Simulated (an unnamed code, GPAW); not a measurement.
# STM contrast on Sc/Cu(100), part 2 of 3

Wanted: filled- and empty-state images of Sc/Cu(100), with its work function.

GPAW 26.7.0 and the unnamed code; unnamed-code plane waves; slab in vacuum with a dipole correction, relaxation; PAW set soft_1 (the session's first sound run).

So far, upper work function (eV): step 2 (relaxation) 3.20.

## Step 3: The slab's potential

The work function is the vacuum plateau of the electrostatic potential less the Fermi level; a dipole layer lets the two faces have plateaus of their own.

This step: GPAW, PAW setups; slab in vacuum (GPAW 26.7.0).

File run.py:

```python
import json
import numpy as np
from ase import Atoms
from ase.dft.stm import STM
from gpaw import GPAW, PW

slab = Atoms(
    ['Cu', 'Cu', 'Cu', 'Cu', 'Cu', 'Cu', 'Cu', 'Cu', 'Cu', 'Cu', 'Cu', 'Cu', 'Cu', 'Cu', 'Cu', 'Cu', 'Sc', 'Sc'],
    positions=[
        [1.27633, 1.27633, 8.00000],
        [0.00000, 0.00000, 9.80500],
        [1.27633, 1.27633, 11.61000],
        [-0.00000, -0.00000, 13.24477],
        [1.27633, 3.82898, 8.00000],
        [0.00000, 2.55266, 9.80500],
        [1.27633, 3.82898, 11.61000],
        [0.00000, 2.55266, 14.13014],
        [3.82898, 1.27633, 8.00000],
        [2.55266, 0.00000, 9.80500],
        [3.82898, 1.27633, 11.61000],
        [2.55266, -0.00000, 14.13014],
        [3.82898, 3.82898, 8.00000],
        [2.55266, 2.55266, 9.80500],
        [3.82898, 3.82898, 11.61000],
        [2.55266, 2.55266, 13.24477],
        [-0.00000, -0.00000, 15.64097],
        [2.55266, 2.55266, 15.64097]],
    cell=[[5.10531, 0.0, 0.0], [0.0, 5.10531, 0.0], [0.0, 0.0, 24.586]],
    pbc=[True, True, False])

slab.calc = GPAW(mode=PW(400), xc='PBE', kpts={'size': (6, 6, 1), 'gamma': True},
                 occupations={'name': 'fermi-dirac', 'width': 0.1}, nbands='160%',
                 convergence={'density': 1e-05}, maxiter=200,
                 poissonsolver={'dipolelayer': 'xy'},
                 symmetry={'tolerance': 1e-3}, txt='slab.txt')
result = {}
energy = slab.get_potential_energy()
fermi = slab.calc.get_fermi_level()
v = slab.calc.get_electrostatic_potential().mean((0, 1)) - fermi
n = slab.calc.get_pseudo_density().mean((0, 1))
L = slab.cell[2, 2]
z = np.arange(len(v)) * L / len(v)
low, high = slab.positions[:, 2].min(), slab.positions[:, 2].max()
below, above = np.interp([low - 5.8, high + 5.8], z, v)
slopes = [np.interp(x, z, np.gradient(v, z)) for x in (low - 5.8, high + 5.8)]
eps = np.array([[slab.calc.get_eigenvalues(k, s) for k in range(len(slab.calc.get_ibz_k_points()))]
                for s in range(slab.calc.get_number_of_spins())]) - fermi
top, bottom = eps[eps < 0].max(), eps[eps > 0].min()
dipole = slab.get_dipole_moment()[2]
print(f'energy {energy:.4f} eV, Fermi level {fermi:.4f} eV, dipole {dipole:.5f} e A')
print(f'potential 5.8 A off the faces, from the Fermi level: lower {below:.4f} eV, upper {above:.4f} eV')
print(f'slope of the potential there: lower {slopes[0]:.5f}, upper {slopes[1]:.5f} eV/A')
print(f'nearest levels on the mesh: {top:.4f} and {bottom:.4f} eV')
print('magnetic moment', round(slab.get_magnetic_moment(), 3))
result.update(energy=energy, fermi=fermi, dipole=dipole, below=below, above=above, slopes=slopes, edges=[top, bottom],
              z=z.tolist(), v=v.tolist(), n=n.tolist(), positions=slab.positions.tolist(),
              forces=slab.get_forces(apply_constraint=False).tolist(), moments=slab.get_magnetic_moments().tolist())

# Images need the states of the whole zone, up to time reversal
slab.calc = slab.calc.fixed_density(symmetry={'point_group': False}, txt='states.txt', nbands='250%',
                                    convergence={'bands': 'CBM+1.8'})
stm = STM(slab)
result['stm'] = []
for bias in [-2.0, -1.0, 1.5]:
    height = high + 4.0
    current = stm.get_averaged_current(bias, height)
    x, y, h = stm.scan(bias, current)
    i, f = divmod(height / L * stm.ldos.shape[2], 1)
    I = abs((1 - f) * stm.ldos[:, :, int(i)] + f * stm.ldos[:, :, int(i) + 1])
    print(f'bias {bias} V: mean current at 4.0 A {current:.4e}, corrugation {np.ptp(h):.4f} A')
    result['stm'].append(dict(bias=bias, current=current, h=(h - high).tolist(), I=I.tolist()))
json.dump(result, open('result.json', 'w'))
```

Launch:

```console
$ OMP_NUM_THREADS=1 OPENBLAS_NUM_THREADS=1 python run.py
```

Log:

```text
energy -60.6566 eV, Fermi level 0.5277 eV, dipole 0.18547 e A
potential 5.8 A off the faces, from the Fermi level: lower 4.4916 eV, upper 3.2029 eV
slope of the potential there: lower -0.00012, upper 0.00114 eV/A
nearest levels on the mesh: -0.0118 and 0.0141 eV
magnetic moment 0.0
bias -2.0 V: mean current at 4.0 A 1.1913e-04, corrugation 0.0492 A
bias -1.0 V: mean current at 4.0 A 1.0398e-04, corrugation 0.0603 A
bias 1.5 V: mean current at 4.0 A 5.8368e-04, corrugation 0.1933 A
```

Numbers from this step:

```yaml
dipole_along_the_normal: 0.1855 e·Å
levels_nearest_the_fermi_level_on_the_mesh: -0.01183, 0.01408 eV from the Fermi level
upper_work_function: 3.203 eV
lower_work_function: 4.492 eV
corrugation_minus_2: 0.04921 Å
corrugation_minus_1: 0.06028 Å
corrugation_1p5: 0.1933 Å
```

Table of electrostatic potential energy of an electron (without an applied field's), less the Fermi level, planar mean by z:

```
z (Å)  electrostatic potential energy of an electron (without an applied field's), less the Fermi level, planar mean (eV)
  0.0                                                                                                                3.85
  0.5                                                                                                                4.49
  1.0                                                                                                                4.49
  1.5                                                                                                                4.49
  2.0                                                                                                                4.49
  2.5                                                                                                                4.49
  3.0                                                                                                                4.49
  3.5                                                                                                                4.49
  4.0                                                                                                                4.49
  4.5                                                                                                                4.49
  5.0                                                                                                                4.47
  5.5                                                                                                                4.43
  6.0                                                                                                                4.27
  6.5                                                                                                                3.71
  7.0                                                                                                                1.69
  7.5                                                                                                               -5.65
  8.0                                                                                                               -15.8
  8.5                                                                                                               -5.96
  9.0                                                                                                               -1.90
  9.5                                                                                                               -11.2
 10.0                                                                                                               -13.8
 10.5                                                                                                               -2.90
 11.0                                                                                                               -4.04
 11.5                                                                                                               -15.2
 12.0                                                                                                               -8.93
 12.5                                                                                                               -1.44
 13.0                                                                                                               -5.37
 13.5                                                                                                               -7.53
 14.0                                                                                                               -7.97
 14.5                                                                                                               -4.65
 15.0                                                                                                               -3.86
 15.5                                                                                                               -9.70
 16.0                                                                                                               -7.12
 16.5                                                                                                               -1.23
 17.0                                                                                                                1.32
 17.5                                                                                                                2.42
 18.0                                                                                                                2.89
 18.5                                                                                                                3.08
 19.0                                                                                                                3.16
 19.5                                                                                                                3.18
 20.0                                                                                                                3.20
 20.5                                                                                                                3.20
 21.0                                                                                                                3.20
 21.5                                                                                                                3.20
 22.0                                                                                                                3.20
 22.5                                                                                                                3.20
 23.0                                                                                                                3.20
 23.5                                                                                                                3.20
 24.0                                                                                                                3.20
```

The pseudo valence density, planar mean oscillates, so the rows of the table below give means over windows of 1 Å about each position, cut where the curve ends. Its maxima inside the range that stand out by 2 % of the span (Å: e/Å³): 8.0: 2.12, 9.8: 2.11, 11.7: 2.05, 13.3: 1.12, 14.1: 1.17, 15.6: 0.862. Its minima: 8.8: 0.316, 10.7: 0.309, 12.5: 0.283, 13.7: 0.664, 15.0: 0.266.

Table of pseudo valence density, planar mean by z; means over each step:

```
z (Å)  pseudo valence density, planar mean (e/Å³)
    4                                      6.4e-5
    5                                      8.2e-4
    6                                      0.0105
    7                                       0.169
    8                                        1.34
    9                                       0.514
   10                                        1.27
   11                                       0.704
   12                                        1.04
   13                                       0.712
   14                                       0.867
   15                                       0.430
   16                                       0.488
   17                                      0.0379
   18                                     0.00665
   19                                     0.00111
   20                                      1.7e-4
```

Tip height over the top atom over a1 and a2. Sample bias -2 V, constant current at the mean current 4.0 Å over the top atom.

Ten even steps from '0' (3.976 Å) to '9' (4.025 Å):
```
000123467889998876432100
000123567888888876532100
111124556788888765542111
222234456677777665443222
333444455566666555444433
445544444554445544444554
666555444433333444455566
777665443222222234456677
888765542111111124556788
888876532100000123567888
998876432100000123467889
998876432100000123467889
998876432100000123467889
888876532100000123567888
888765532111111124556788
777665443222222234456677
666555444333333444455566
445544444554445544444554
333444455566666555444433
222234456677777665443222
111124556788888765542111
000123567888888876532100
000123467889998876432100
000123467889998876432100
```
Columns: a1 from 0 to 0.958; rows upwards: a2 from 0 to 0.958.

Local density of states summed over the bias window over a1 and a2. Sample bias -2 V, constant height 4.0 Å over the top atom.

Ten even steps from '0' (1.13 × 1e-4 arbitrary) to '9' (1.26 × 1e-4 arbitrary):
```
000023457789998775432000
000023456788888765432000
000123456777777765432100
222233456667676665433222
333334445555555554443333
444444444444444444444444
555554443333333334445555
676665433222222233456667
777765432100000123456777
888765432000000023456788
998775432000000023457789
998765432000000023456789
998775432000000023457789
888765432000000023456788
777765432100000123456777
676665433222222233456667
555554443333333334445555
444444444444444444444444
333334445555555554443333
222233456667676665433222
000123456777777765432100
000023456788888765432000
000023457789998775432000
000023456789998765432000
```
Columns: a1 from 0 to 0.958; rows upwards: a2 from 0 to 0.958.

Tip height over the top atom over a1 and a2. Sample bias -1 V, constant current at the mean current 4.0 Å over the top atom.

Values in Å, 12 rows by 16 columns, each cell a mean:
```
3.970 3.972 3.981 3.991 4.002 4.012 4.020 4.024 4.025 4.023 4.017 4.009 3.997 3.988 3.977 3.971
3.982 3.982 3.987 3.994 4.002 4.008 4.015 4.017 4.017 4.016 4.013 4.007 3.999 3.992 3.984 3.982
3.995 3.996 3.998 3.999 4.000 4.002 4.004 4.003 4.003 4.003 4.003 4.001 3.999 3.999 3.998 3.996
4.011 4.011 4.008 4.004 3.999 3.996 3.991 3.989 3.989 3.990 3.993 3.997 4.001 4.005 4.010 4.010
4.022 4.020 4.016 4.009 3.998 3.989 3.979 3.975 3.975 3.976 3.983 3.992 4.002 4.011 4.018 4.021
4.027 4.024 4.018 4.009 3.996 3.988 3.976 3.970 3.969 3.971 3.980 3.990 4.001 4.012 4.021 4.026
4.025 4.023 4.017 4.009 3.997 3.988 3.977 3.971 3.971 3.972 3.981 3.990 4.002 4.012 4.020 4.024
4.017 4.016 4.013 4.007 3.999 3.992 3.984 3.982 3.982 3.982 3.987 3.994 4.002 4.008 4.015 4.017
4.003 4.003 4.003 4.001 3.999 3.999 3.998 3.996 3.995 3.997 3.998 3.999 4.000 4.002 4.004 4.003
3.989 3.990 3.993 3.997 4.001 4.005 4.009 4.011 4.011 4.010 4.008 4.004 3.999 3.996 3.991 3.989
3.975 3.976 3.983 3.992 4.003 4.011 4.018 4.021 4.022 4.020 4.016 4.009 3.998 3.990 3.979 3.976
3.969 3.971 3.980 3.990 4.001 4.012 4.021 4.025 4.027 4.024 4.018 4.009 3.996 3.988 3.976 3.970
```
Columns: a1 from 0 to 0.958; rows upwards: a2 from 0 to 0.958.

Local density of states summed over the bias window over a1 and a2. Sample bias -1 V, constant height 4.0 Å over the top atom.

Ten even steps from '_' (0.98 × 1e-4 arbitrary) to '@' (1.11 × 1e-4 arbitrary):
```
______..::--==++##%%%%@@@@@@%%%%##++==--::..____
______..::--==++####%%%%%%%%%%####++==--::..____
........::--==++**####%%%%%%####**++==--::......
::::::::--====++****##########****++====--::::::
--------======++++++++++++++++++++++======------
================================================
++++++++++++======--------------======++++++++++
######****++====--::::::::::::::--====++****####
%%%%####**++==--::..............::--==++**####%%
%%%%%%####++==--::..__________..::--==++####%%%%
@@@@%%%%##++==--::..__________..::--==++##%%%%@@
@@@@%%%%##++==--::..__________..::--==++##%%%%@@
@@@@%%%%##++==--::..__________..::--==++##%%%%@@
%%%%%%####++==--::..__________..::--==++####%%%%
%%%%####**++==--::..............::--==++**####%%
######****++====--::::::::::::::--====++****####
++++++++++++======--------------======++++++++++
================================================
--------======++++++++++++++++++++++======------
::::::::--====++****##########****++====--::::::
........::--==++**####%%%%%%####**++==--::......
______..::--==++####%%%%%%%%%%####++==--::..____
______..::--==++##%%%%@@@@@@%%%%##++==--::..____
______..::--==++##%%%%@@@@@@%%%%##++==--::..____
```
Columns: a1 from 0 to 0.958; rows upwards: a2 from 0 to 0.958.

Tip height over the top atom over a1 and a2. Sample bias 1.5 V, constant current at the mean current 4.0 Å over the top atom.

Ten even steps from '_' (3.89 Å) to '@' (4.08 Å):
```
@@@@@@%%##**++==--::__________::--==++**##%%@@@@
@@@@@@%%##**++==--::..______..::--==++**##%%@@@@
%%%%%%####**++++==--::::..::::--==++++**####%%%%
########****++++====----------====++++****######
************++++++++==========++++++++**********
++++++++++++++++++++++++++++++++++++++++++++++++
======++++++++**********************++++++++====
------====++++****##############****++++====----
..::::--==++++**####%%%%%%%%%%####**++++==--::::
____..::--==++**##%%@@@@@@@@@@%%##**++==--::..__
______::--==++**##%%@@@@@@@@@@%%##**++==--::____
______..--==++**##%%@@@@@@@@@@%%##**++==--..____
______::--==++**##%%@@@@@@@@@@%%##**++==--::____
____..::--==++**##%%@@@@@@@@@@%%##**++==--::..__
..::::--==++++**####%%%%%%%%%%####**++++==--::::
------====++++****##############****++++====----
======++++++++**********************++++++++====
++++++++++++++++++++++++++++++++++++++++++++++++
************++++++++==========++++++++**********
########****++++====----------====++++****######
%%%%%%####**++++==--::::..::::--==++++**####%%%%
@@@@@@%%##**++==--::..______..::--==++**##%%@@@@
@@@@@@%%##**++==--::__________::--==++**##%%@@@@
@@@@@@%%##**++==--..__________..--==++**##%%@@@@
```
Columns: a1 from 0 to 0.958; rows upwards: a2 from 0 to 0.958.

Local density of states summed over the bias window over a1 and a2. Sample bias 1.5 V, constant height 4.0 Å over the top atom.

Ten even steps from '0' (4.90 × 1e-4 arbitrary) to '9' (6.70 × 1e-4 arbitrary):
```
999876532100000123567899
998876543210001234567889
888776543221112234567788
777766544332223344566777
666665544443334444556666
455555555555455555555555
334444556666666665544443
223344566777777766544332
112234567788888776543221
001234567889998876543210
000123567899999876532100
000123467899999876432100
000123567899999876532100
001234567889998876543210
112234567788888776543221
223344566777777766544332
334444556666666665544443
455555555555455555555555
666665544443334444556666
777766544332223344566777
888776543221112234567788
998876543210001234567889
999876532100000123567899
999876432100000123467899
```
Columns: a1 from 0 to 0.958; rows upwards: a2 from 0 to 0.958.

Force by atom:

```
atom  x (eV/Å)  y (eV/Å)  z (eV/Å)   size
 Cu1     0.000     0.000     0.054  0.054
 Cu2     0.000     0.000    -0.160  0.160
 Cu3     0.000     0.000     0.056  0.056
 Cu4     0.000     0.000     0.030  0.030
 Cu5     0.000     0.000     0.054  0.054
 Cu6     0.000     0.000    -0.169  0.169
 Cu7     0.000     0.000     0.056  0.056
 Cu8     0.000     0.000     0.033  0.033
 Cu9     0.000     0.000     0.054  0.054
Cu10     0.000     0.000    -0.169  0.169
Cu11     0.000     0.000     0.056  0.056
Cu12     0.000     0.000     0.033  0.033
Cu13     0.000     0.000     0.054  0.054
Cu14     0.000     0.000    -0.160  0.160
Cu15     0.000     0.000     0.056  0.056
Cu16     0.000     0.000     0.030  0.030
Sc17     0.000     0.000     0.042  0.042
Sc18     0.000     0.000     0.042  0.042
```

The potential is flat to 0.001 eV/Å where it is read, so the vacuum is wide enough. The geometry is the other program's minimum; here the largest force on a free atom is 0.042 eV/Å.

(Part 2 of 3 ends here.)

[Logs are printed without paths, hosts, clocks, repeated set-up lines and the standing remarks that a program may print on its own settings, such as how far it seeks lower states.]

[Hosts, paths, dates, database ids (printed as entryN), source tags and the programs' standing remarks are cut or masked in the printed files.]
